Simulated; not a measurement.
## 1T-ZnBr2 bilayer (AA) in a perpendicular field

Wanted: the out-of-plane response of the 1T-ZnBr2 bilayer (AA). A positive field points along +c.

Main program and level: unnamed code; plane-wave DFT, PBE-D3(BJ), built-in PAW.

### Step 1. The starting structure

The cell holds 6 atoms: 4 Br and 2 Zn. Its edges and angles: a = 3.315 Å, b = 3.315 Å, c = 48.753 Å, α = 90.0°, β = 90.0°, γ = 120.0°. Regions: layer 1: 1T-ZnBr2, 3 atoms (2 Br and 1 Zn); layer 2: 1T-ZnBr2, 3 atoms (2 Br and 1 Zn). Vacuum lies along c.

### Step 2. Relaxation

The starting cell is a guess, so the in-plane lattice and the atoms are relaxed first, with the slab cut off from its images along the normal.

Input file input.yaml:

```yaml
crystal:
  lattice:
    - [3.314594, 0.0, 0.0]
    - [-1.657297, 2.8705226072, 0.0]
    - [0.0, 0.0, 48.753265544]
  atoms:
    - { symbol: Br, position: [0.6666666667, 0.3333333333, 0.4092033585] }
    - { symbol: Zn, position: [0.0, 0.0, 0.438192522] }
    - { symbol: Br, position: [0.3333333333, 0.6666666667, 0.4671816855] }
    - { symbol: Br, position: [0.6666666667, 0.3333333333, 0.5328183145] }
    - { symbol: Zn, position: [0.0, 0.0, 0.561807478] }
    - { symbol: Br, position: [0.3333333333, 0.6666666667, 0.5907966415] }
  periodic: [true, true, false]
kpoints:
  mp_grid: { grid: [12, 12, 1] }
hamiltonian:
  xc: pbe
  dispersion: d3bj
scf:
  occupations: { method: fermi_dirac, width: 0.05 }
  convergence: { dr2_threshold: 1.0e-09 }
relax:
  f_tol: 0.004
  max_steps: 90
  cell: {}
output:
  write_potential: true
  write_density: true
  volumetric_format: npy
```

On the command line:

```console
$ dft run input.yaml --threads 4 --pin off --max-ram 8192MiB --backend cpu --events-out ev --progress --plain --runs-dir out
```

Numbers of over 12 decimals in the logs are rounded to 6 here.

Output:

```text
Warning: relax.cell: scf.convergence.dr2_threshold = 1e-9 eV is looser than the 1.68802191733e-10 eV advised for a relaxation that steers and ends on the stress (1e-10 eV for each atom of the cell: 6, times the square of relax.cell.stress_2d_tol = 0.05 N/m over 18.9 Å (the atoms' height at the walk's start and 5 Å past either face), 2.652e-2 GPa, over a crystal's default 0.05). What an SCF threshold leaves in a stress goes as its square root, and in the free energy as the threshold itself, and one threshold admits the most on a small cell: [figures from the program's tests cut] Set scf.convergence.dr2_threshold to 1.68802191733e-10 eV or tighter. [rest of the remark cut]
Engine: dft, x86_64-unknown-linux-gnu
Pseudopotentials: kind: paw
Pseudopotential: Br, paw, valence charge 7, recommended cutoff 420 eV (normal), Br.paw
Pseudopotential: Zn, paw, valence charge 12, recommended cutoff 420 eV (normal), Zn.paw
Functional definition: PBE
  parameter kappa = 0.804
  parameter beta = 0.066725
  exchange = pbe_x(kappa = kappa, mu = beta*pi^2/3)
  correlation = pbe_c(beta = beta)
Crystal: 6 atoms, lattice volume = 463.869 Å³
Basis set: ecut = 420 eV, 9211 PW (Γ), exchange–correlation on 48×48×720 points (8 copies of the dense FFT grid, shifted against one another)
Bands: 32, of which v1, the nominal top of the filled ones, is band 26 counted from 1 (25 counted from 0)
Symmetry: 12 space group operations
Space group: P-3m1 (ITA 164), of the structure as read, at distance tolerance 7.7e-5 Å
k-points: 19 of 144
Non-local potential: Br, projectors of the file, l = 0: 2, l = 1: 2, l = 2: 2
Non-local potential: Zn, projectors of the file, l = 0: 2, l = 1: 2, l = 2: 3, l = 3: 1
PAW form: soft (Blöchl's): semilocal exchange-correlation on the pseudo side does not see the compensation charge
PAW one-centre angular grid: Br, 110 points (default); XC on 64 Gauss nodes
PAW one-centre angular grid: Zn, 590 points (default); XC on 64 Gauss nodes
Initial density: superposition of atomic densities (neutral atoms: chi_scale 0, normalization atom), corrected by the library's trained network
Initial wavefunctions: pseudopotential atomic-orbital guess
Functional: x = pbe(κ = 0.804, μ = 0.219515), c = pbe(β = 0.066725)
SCF iter   1: F=—  HF=-17774.381942 eV  |F-HF|=—  |Δ(HF+E_count)|=         —  Δρ=1.20e-3  dr2=1.05e-2  ethr=1.77e-3  ⟨swp⟩=19.3  Hψ=5762  notcnv=0
preconditioner: auto → Resta (q_TF=auto, 1.894 Å⁻¹)  ε∞=2.0  [insulator: Δε(μ)=3.311 eV  Ē_g=12.207 eV  σ=0.050 eV  W_gap=1.00  n_scr=28 (ndim 8)  ℏωp=12.4 eV  f_vac=0.739  D(μ)=0.00/eV (n_scr^D=0)  ε∞_Penn≈2.0  vacuum switching on, ρ_ref=1.1e-2 e/Å³]
SCF iter   2: F=—  HF=-17774.383895 eV  |F-HF|=—  |Δ(HF+E_count)|=   1.95e-3  Δρ=4.13e-4  dr2=1.30e-3  ethr=2.01e-5  ⟨swp⟩=3.7  Hψ=1992  notcnv=0  defer=35
SCF iter   3: F=—  HF=-17774.383907 eV  |F-HF|=—  |Δ(HF+E_count)|=   1.23e-5  Δρ=3.05e-4  dr2=3.47e-4  ethr=2.50e-6  ⟨swp⟩=2.9  Hψ=1311  notcnv=0  defer=35
SCF iter   4: F=—  HF=-17774.384104 eV  |F-HF|=—  |Δ(HF+E_count)|=   1.97e-4  Δρ=1.18e-4  dr2=5.93e-5  ethr=6.67e-7  ⟨swp⟩=2.4  Hψ=1248  notcnv=0  defer=35
SCF iter   5: F=—  HF=-17774.384143 eV  |F-HF|=—  |Δ(HF+E_count)|=   3.90e-5  Δρ=5.21e-5  dr2=7.37e-6  ethr=1.14e-7  ⟨swp⟩=3.2  Hψ=1465  notcnv=0  defer=35
SCF iter   6: F=—  HF=-17774.384146 eV  |F-HF|=—  |Δ(HF+E_count)|=   3.05e-6  Δρ=9.01e-6  dr2=3.06e-7  ethr=1.42e-8  ⟨swp⟩=2.6  Hψ=1264  notcnv=0  defer=35
SCF iter   7: F=—  HF=-17774.384067 eV  |F-HF|=—  |Δ(HF+E_count)|=   7.92e-5  Δρ=5.49e-6  dr2=1.47e-7  ethr=5.89e-10  ⟨swp⟩=3.0  Hψ=1460  notcnv=0  defer=34
SCF iter   8: F=—  HF=-17774.384067 eV  |F-HF|=—  |Δ(HF+E_count)|=   3.34e-8  Δρ=1.02e-6  dr2=1.09e-8  ethr=2.83e-10  ⟨swp⟩=2.9  Hψ=1278  notcnv=0  defer=34
SCF iter   9: F=—  HF=-17774.384067 eV  |F-HF|=—  |Δ(HF+E_count)|=   6.88e-9  Δρ=7.63e-7  dr2=1.55e-9  ethr=2.10e-11  ⟨swp⟩=2.7  Hψ=1241  notcnv=0  defer=34
SCF iter  10: F=-17774.384067 eV  HF=-17774.384067 eV  |F-HF|=1.49e-10  |Δ(HF+E_count)|=   1.27e-9  Δρ=1.01e-7  dr2=3.57e-11  ethr=1.92e-12  ⟨swp⟩=11.7  Hψ=5588  notcnv=0
SCF 1 converged in 10 iterations: F = -17774.384067 eV  dr2 = 3.57e-11
  greatest PAW one-centre occupation: 0.990 electrons in one spin orbital (limit 2), on the Zn atom at site 4 (counted from 0), in its partial waves of l = 2
relax step   1: F+E_penalty+E_count = -17774.38406679 eV  Δ(F+E_penalty+E_count) = +0.000e0 eV  max|allowed force component| = 2.751e0 eV/Å  Δτ_max = 0.0000 Å  P = +36.546 N/m  Ω = 463.869 Å³  fix = [c, alpha, beta]  reactions: c +0.000 N/m  (10 SCF iters, accepted)
Crystal: 6 atoms, lattice volume = 510.139 Å³
Basis set: ecut = 420 eV, 9925 PW (Γ), exchange–correlation on 48×48×720 points (8 copies of the dense FFT grid, shifted against one another)
Initial density: handed on by an earlier stage of this run
Initial wavefunctions: those handed on with the density
iter 1 solved again at ethr=1.36e-4 eV; its pass at ethr=3.10e-3 eV (dr2=7.07e-2 eV) is discarded
SCF iter   1: F=—  HF=-17776.459971 eV  |F-HF|=—  |Δ(HF+E_count)|=         —  Δρ=2.73e-3  dr2=7.01e-2  ethr=1.36e-4  ⟨swp⟩=3.0  Hψ=5259  notcnv=0
preconditioner: auto → Resta (q_TF=auto, 1.865 Å⁻¹)  ε∞=2.1  [insulator: Δε(μ)=3.193 eV  Ē_g=11.536 eV  σ=0.050 eV  W_gap=1.00  n_scr=28 (ndim 8)  ℏωp=11.9 eV  f_vac=0.735  D(μ)=0.00/eV (n_scr^D=0)  ε∞_Penn≈2.1  vacuum switching on, ρ_ref=9.7e-3 e/Å³]
SCF iter   2: F=—  HF=-17776.445321 eV  |F-HF|=—  |Δ(HF+E_count)|=   1.46e-2  Δρ=1.34e-3  dr2=7.09e-3  ethr=1.35e-4  ⟨swp⟩=2.9  Hψ=961  notcnv=0
SCF iter   3: F=—  HF=-17776.446257 eV  |F-HF|=—  |Δ(HF+E_count)|=   9.36e-4  Δρ=4.84e-4  dr2=1.40e-3  ethr=1.36e-5  ⟨swp⟩=2.1  Hψ=1111  notcnv=0  defer=1
SCF iter   4: F=—  HF=-17776.446425 eV  |F-HF|=—  |Δ(HF+E_count)|=   1.68e-4  Δρ=2.83e-4  dr2=3.83e-4  ethr=2.69e-6  ⟨swp⟩=3.2  Hψ=1423  notcnv=0  defer=1
SCF iter   5: F=—  HF=-17776.446417 eV  |F-HF|=—  |Δ(HF+E_count)|=   8.70e-6  Δρ=6.33e-5  dr2=1.98e-5  ethr=7.36e-7  ⟨swp⟩=2.2  Hψ=1054  notcnv=0  defer=1
SCF iter   6: F=—  HF=-17776.446445 eV  |F-HF|=—  |Δ(HF+E_count)|=   2.84e-5  Δρ=2.04e-5  dr2=1.72e-6  ethr=3.80e-8  ⟨swp⟩=3.2  Hψ=1570  notcnv=0  defer=1
SCF iter   7: F=—  HF=-17776.446372 eV  |F-HF|=—  |Δ(HF+E_count)|=   7.29e-5  Δρ=5.44e-6  dr2=4.33e-7  ethr=3.31e-9  ⟨swp⟩=2.4  Hψ=1130  notcnv=0  defer=1
SCF iter   8: F=—  HF=-17776.446372 eV  |F-HF|=—  |Δ(HF+E_count)|=   8.10e-8  Δρ=2.14e-6  dr2=1.61e-8  ethr=8.33e-10  ⟨swp⟩=2.9  Hψ=1281  notcnv=0  defer=1
[...]
relax step   8: F+E_penalty+E_count = -17777.05467844 eV  Δ(F+E_penalty+E_count) = -2.978e-6 eV  max|allowed force component| = 5.017e-4 eV/Å  Δτ_max = 0.0012 Å  P = -0.003 N/m  Ω = 588.187 Å³  energy of the carried Pulay correction = -1.460e-2 eV  fix = [c, alpha, beta]  reactions: c -0.000 N/m  (5 SCF iters, accepted)
relax step   9: F+E_penalty+E_count = -17777.07710601 eV  Δ(F+E_penalty+E_count) = -2.243e-2 eV  max|allowed force component| = 4.205e-3 eV/Å  Δτ_max = 0.0000 Å  P = +0.343 N/m  Ω = 588.187 Å³  fix = [c, alpha, beta]  reactions: c +0.000 N/m  stress off target by 3.43e-1 N/m on what of the cell is left free  SCF on the basis re-selected at this cell (its energy is not comparable with the rows above)  (7 SCF iters)
relax step  10: F+E_penalty+E_count = -17777.07773222 eV  Δ(F+E_penalty+E_count) = -6.262e-4 eV  max|allowed force component| = 9.463e-4 eV/Å  Δτ_max = 0.0066 Å  P = +0.064 N/m  Ω = 591.258 Å³  energy of the carried Pulay correction = -2.131e-4 eV  fix = [c, alpha, beta]  reactions: c +0.000 N/m  (6 SCF iters, accepted)
relax step  11: F+E_penalty+E_count = -17777.07771938 eV  Δ(F+E_penalty+E_count) = +1.284e-5 eV  max|allowed force component| = 4.530e-4 eV/Å  Δτ_max = 0.0038 Å  P = -0.001 N/m  Ω = 592.008 Å³  energy of the carried Pulay correction = -2.653e-4 eV  fix = [c, alpha, beta]  reactions: c -0.000 N/m  (6 SCF iters, accepted)
Basis set: ecut = 420 eV, 11635 PW (Γ), exchange–correlation on 54×54×720 points (8 copies of the dense FFT grid, shifted against one another)
iter 1 solved again at ethr=5.26e-6 eV; its pass at ethr=3.10e-3 eV (dr2=2.74e-3 eV) is discarded
SCF iter   1: F=—  HF=-17777.075861 eV  |F-HF|=—  |Δ(HF+E_count)|=         —  Δρ=6.07e-5  dr2=4.79e-7  ethr=5.26e-6  ⟨swp⟩=4.1  Hψ=7246  notcnv=0
eigensolver tolerance schedule: the retry pair's looser diagonalisation over-reported the residual by 5707.79 of it (diagonalisation noise at an unbounded share of the residual, at the tolerance the schedule requests for it); recorded, not acted on — ethr = c·dr2/N_el stays at c = 1.0e-1
preconditioner: auto → Resta (q_TF=auto, 1.819 Å⁻¹)  ε∞=2.0  [insulator: Δε(μ)=3.399 eV  Ē_g=11.102 eV  σ=0.050 eV  W_gap=1.00  n_scr=28 (ndim 8)  ℏωp=11.0 eV  f_vac=0.733  D(μ)=0.00/eV (n_scr^D=0)  ε∞_Penn≈2.0  vacuum switching on, ρ_ref=8.9e-3 e/Å³]
SCF iter   2: F=—  HF=-17777.077201 eV  |F-HF|=—  |Δ(HF+E_count)|=   1.34e-3  Δρ=3.15e-5  dr2=3.37e-7  ethr=9.22e-10  ⟨swp⟩=5.5  Hψ=2599  notcnv=0
SCF iter   3: F=—  HF=-17777.077729 eV  |F-HF|=—  |Δ(HF+E_count)|=   5.28e-4  Δρ=1.36e-5  dr2=4.25e-8  ethr=6.49e-10  ⟨swp⟩=2.1  Hψ=1034  notcnv=0
SCF iter   4: F=—  HF=-17777.077972 eV  |F-HF|=—  |Δ(HF+E_count)|=   2.43e-4  Δρ=7.26e-7  dr2=1.87e-9  ethr=8.16e-11  ⟨swp⟩=3.1  Hψ=1495  notcnv=0
iter 5 met the thresholds in force, and the SCF goes on: an eigenvalue changes by 1.63 meV, over its tolerance of 1.06 meV (output.eigenvalues, Limitations)
SCF iter   5: F=-17777.077974 eV  HF=-17777.077973 eV  |F-HF|=8.36e-7  |Δ(HF+E_count)|=   9.34e-7  Δρ=2.56e-7  dr2=1.18e-10  ethr=1.92e-12  ⟨swp⟩=19.4  Hψ=6102  notcnv=0
SCF iter   6: F=-17777.077974 eV  HF=-17777.077974 eV  |F-HF|=7.08e-8  |Δ(HF+E_count)|=   7.65e-7  Δρ=4.70e-8  dr2=1.07e-11  ethr=1.00e-12  ⟨swp⟩=9.2  Hψ=4553  notcnv=0
SCF 12 converged in 6 iterations: F = -17777.077974 eV  dr2 = 1.07e-11
relax step  12: F+E_penalty+E_count = -17777.07797380 eV  Δ(F+E_penalty+E_count) = -2.544e-4 eV  max|allowed force component| = 4.509e-4 eV/Å  Δτ_max = 0.0000 Å  P = -0.002 N/m  Ω = 592.008 Å³  fix = [c, alpha, beta]  reactions: c -0.000 N/m  stress off target by 2.30e-3 N/m on what of the cell is left free  SCF on the basis re-selected at this cell (its energy is not comparable with the rows above)  (6 SCF iters)
basis re-selected at this cell: Δ(F+E_penalty+E_count) = -2.544e-4 eV, ΔP = -0.001 N/m vs the last step (what re-selecting the basis moved, of the pressure what is left beyond the Pulay correction that the steps carried, after the strain that the cell walked since its last selection, with what the two solves' SCF thresholds leave and, on support functions, any second-order correction that the steps lacked; it is no measure of the basis error at this ecutwfc). The dense FFT grid was sized anew with the basis: this SCF ran on 27×27×360 points, the steps before it on 25×25×360, so part of this shift can come from that change (see relax.cell in the input reference). [rest of the remark cut]
WARN: The input density's exchange-correlation potential varies sharply where the density is thin. Do not read a vacuum level from v_tot or v_xc, or from such a field of the output density. On a cell that repeats whose density bears no net charge and no dipole along the vacuum's axis use v_es (v_loc + v_h of the components); under efield.dipole_correction with no amplitude use v_es + v_field, which holds any external [...]
SCF converged after 6 iterations
an eigenvalue changed by more than its tolerance at an iteration that met the thresholds in force, so the SCF went on 1 time: the last check found none over its tolerance
Free energy (F): -17777.077974 eV
Harris-Foulkes:  -17777.077974 eV  (|F-HF|=7.08e-8)
Internal energy: -17777.077974 eV  (E = F + TS)
E sigma→0 (E₀):  -17777.077974 eV
Fermi energy:    -5.229614 eV
--- Per-component energies (eV) ---
  E_band       = -620.660182
  E_kinetic    = 794.113577
  E_local      = -173299.192430  (includes V_loc(G=0)·N_el)
  E_nonlocal   = 1518.627811
  E_hartree    = 85867.766586
  E_xc         = -1328.618652
  E_vxc        = -513.596787  (∫ρ·V_xc dr)
  E_paw        = -12651.802008  (= ΣΔE_a)
  E_vpaw       = -856.144774  (= ΣTr[D̂ρ^β])
  E_aug_tail   = -0.000784  (compensation charges beyond the density's cutoff)
  E_ewald      = 81323.457593
  E_disp       = -1.429666  (pairwise vdW)
  E_smearing   = -0.000000  (= −TS)
  E_closure    = 0.000000  (closes the sum)
  Σ components = -17777.077974   (vs F -17777.077974, Δ=0.00e0)
--- Forces (eV/Å), atoms counted from 1 ---
  atom   1  Br    -0.00000000     0.00000000     0.00039242
  atom   2  Zn     0.00000000    -0.00000000     0.00045091
  atom   3  Br     0.00000000    -0.00000000     0.00009147
  atom   4  Br    -0.00000000     0.00000000    -0.00009147
  atom   5  Zn     0.00000000     0.00000000    -0.00045091
  atom   6  Br    -0.00000000    -0.00000000    -0.00039242
  max |Σ_I F_I| component: 3.72e-17 eV/Å
--- 2D stress c σ (N/m, compression-positive) ---
       -0.002304      -0.000000       0.000000
        0.000000      -0.002304       0.000000
        0.000000       0.000000      -0.000000
  P = ½ c Tr σ = -0.0023 N/m
--- Band table (eV; the first three rows and the last of 19) ---
  k-point 0: bands = [... 22 lower, -7.0372, -7.0372, -6.9950, -6.9950, -3.5723, -2.9929, -1.4332 (-1.4332°), -1.4054 (-1.4054°), ... 2 higher]
  k-point 1: bands = [... 22 lower, -7.2471, -7.2044, -7.0225, -6.9717, -3.2636, -2.7989, -1.0998 (-1.0998°), -1.0729 (-1.0729°), ... 2 higher]
  k-point 2: bands = [... 22 lower, -7.6663, -7.3682, -7.0444, -6.9759, -2.7372, -2.5337, -0.6996 (-0.6996°), -0.5828 (-0.5828°), ... 2 higher]
  k-point 18: bands = [... 22 lower, -7.7883, -7.7883, -7.4563, -7.4563, -2.8789, -2.5493, 0.3778, 0.3778, ... 2 higher]
  ° read free of the cell's end (the report's vacuum.weakly_bound_levels)
--- Relaxed structure (10 steps of the walk, 10 accepted, 2 SCFs on fresh bases) ---
  F+E_penalty+E_count = -17777.07797380 eV   max|allowed force component| = 4.509e-4 eV/Å   (the final SCF, on the basis selected at the relaxed cell)
  cell:  # Å, volume = 592.0084 Å³
    - [3.744525, 0, 0]
    - [-1.872263, 3.242854, 0]
    - [0, 0, 48.753265544]
  atoms:
    - { symbol: Br, position: [0.666667, 0.333333, 0.405419] }
    - { symbol: Zn, position: [-4.088622628209693e-18, 0, 0.436024] }
    - { symbol: Br, position: [0.333333, 0.666667, 0.466529] }
    - { symbol: Br, position: [0.666667, 0.333333, 0.533471] }
    - { symbol: Zn, position: [4.088622628209701e-18, 0, 0.563976] }
    - { symbol: Br, position: [0.333333, 0.666667, 0.594581] }
```

Wall time 2.3 min (4 threads of AMD EPYC (Zen 3), shared host); peak memory 1.2 GiB.

The steps of the relaxation:

| step | energy less that of the first step (eV) | largest force component (eV/Å) | volume (Å³) |
| --- | --- | --- | --- |
| 1 | 0.0000 | 2.7508 | 463.87 |
| 2 | -2.0623 | 0.6366 | 510.14 |
| 3 | -2.5632 | 0.4211 | 558.02 |
| 4 | -2.6560 | 0.0761 | 586.31 |
| 5 | -2.6696 | 0.0203 | 589.13 |
| 6 | -2.6705 | 0.0040 | 588.42 |
| 7 | -2.6706 | 0.0045 | 588.17 |
| 8 | -2.6706 | 0.0005 | 588.19 |
| 9* | -2.6930 | 0.0042 | 588.19 |
| 10 | -2.6937 | 0.0009 | 591.26 |
| 11 | -2.6937 | 0.0005 | 592.01 |
| 12* | -2.6939 | 0.0005 | 592.01 |

Relaxation steps marked * repeat the geometry before them on a plane-wave basis chosen anew for their cell, so energy and pressure can jump there.

The run keeps the 12 symmetry operations that it works with, so distortions that break them were not tested.

| cell as run | before | after | change |
| --- | --- | --- | --- |
| a (Å) | 3.315 | 3.745 | +13.0 % |
| b (Å) | 3.315 | 3.745 | +13.0 % |

The atoms that moved most (Å, along periodic axes as changes of fractional coordinates times the final cell, across vacuum about the mean position):

| atom | dx | dy | dz | length |
| --- | --- | --- | --- | --- |
| Br1 | 0.000 | 0.000 | -0.185 | 0.185 |
| Br6 | 0.000 | 0.000 | 0.185 | 0.185 |
| Zn2 | 0.000 | 0.000 | -0.106 | 0.106 |
| Zn5 | 0.000 | 0.000 | 0.106 | 0.106 |
| Br4 | 0.000 | 0.000 | 0.032 | 0.032 |
| Br3 | 0.000 | 0.000 | -0.032 | 0.032 |

The relaxed structure:

```cif
data_structure
_symmetry_space_group_name_H-M 'P 1'
_symmetry_Int_Tables_number 1
_cell_length_a 3.7445
_cell_length_b 3.7445
_cell_length_c 48.7533
_cell_angle_alpha 90.000
_cell_angle_beta 90.000
_cell_angle_gamma 120.000
_cell_volume 592.01
loop_
_atom_site_label
_atom_site_type_symbol
_atom_site_fract_x
_atom_site_fract_y
_atom_site_fract_z
_atom_site_occupancy
Br1 Br 0.66667 0.33333 0.40542 1
Zn2 Zn 0.00000 0.00000 0.43602 1
Br3 Br 0.33333 0.66667 0.46653 1
Br4 Br 0.66667 0.33333 0.53347 1
Zn5 Zn 0.00000 0.00000 0.56398 1
Br6 Br 0.33333 0.66667 0.59458 1
```

This step gave:

- gap on the k-mesh: 3.399 eV

The lattice constant a goes from 3.315 to 3.745 Å.

[end of part 1 of 2]

[Logs are printed without paths, hosts, clocks, repeated set-up lines and the standing remarks that a program may print on its own settings, such as how far it seeks lower states.]

[Hosts, paths, dates, database ids (printed as entryN), source tags and the programs' standing remarks are cut or masked in the printed files.]

[Maps of the electrostatic potential energy from the program leave out the sawtooth potential of an applied field or a dipole correction, so their vacuum need not be flat; planar profiles and work functions include it.]
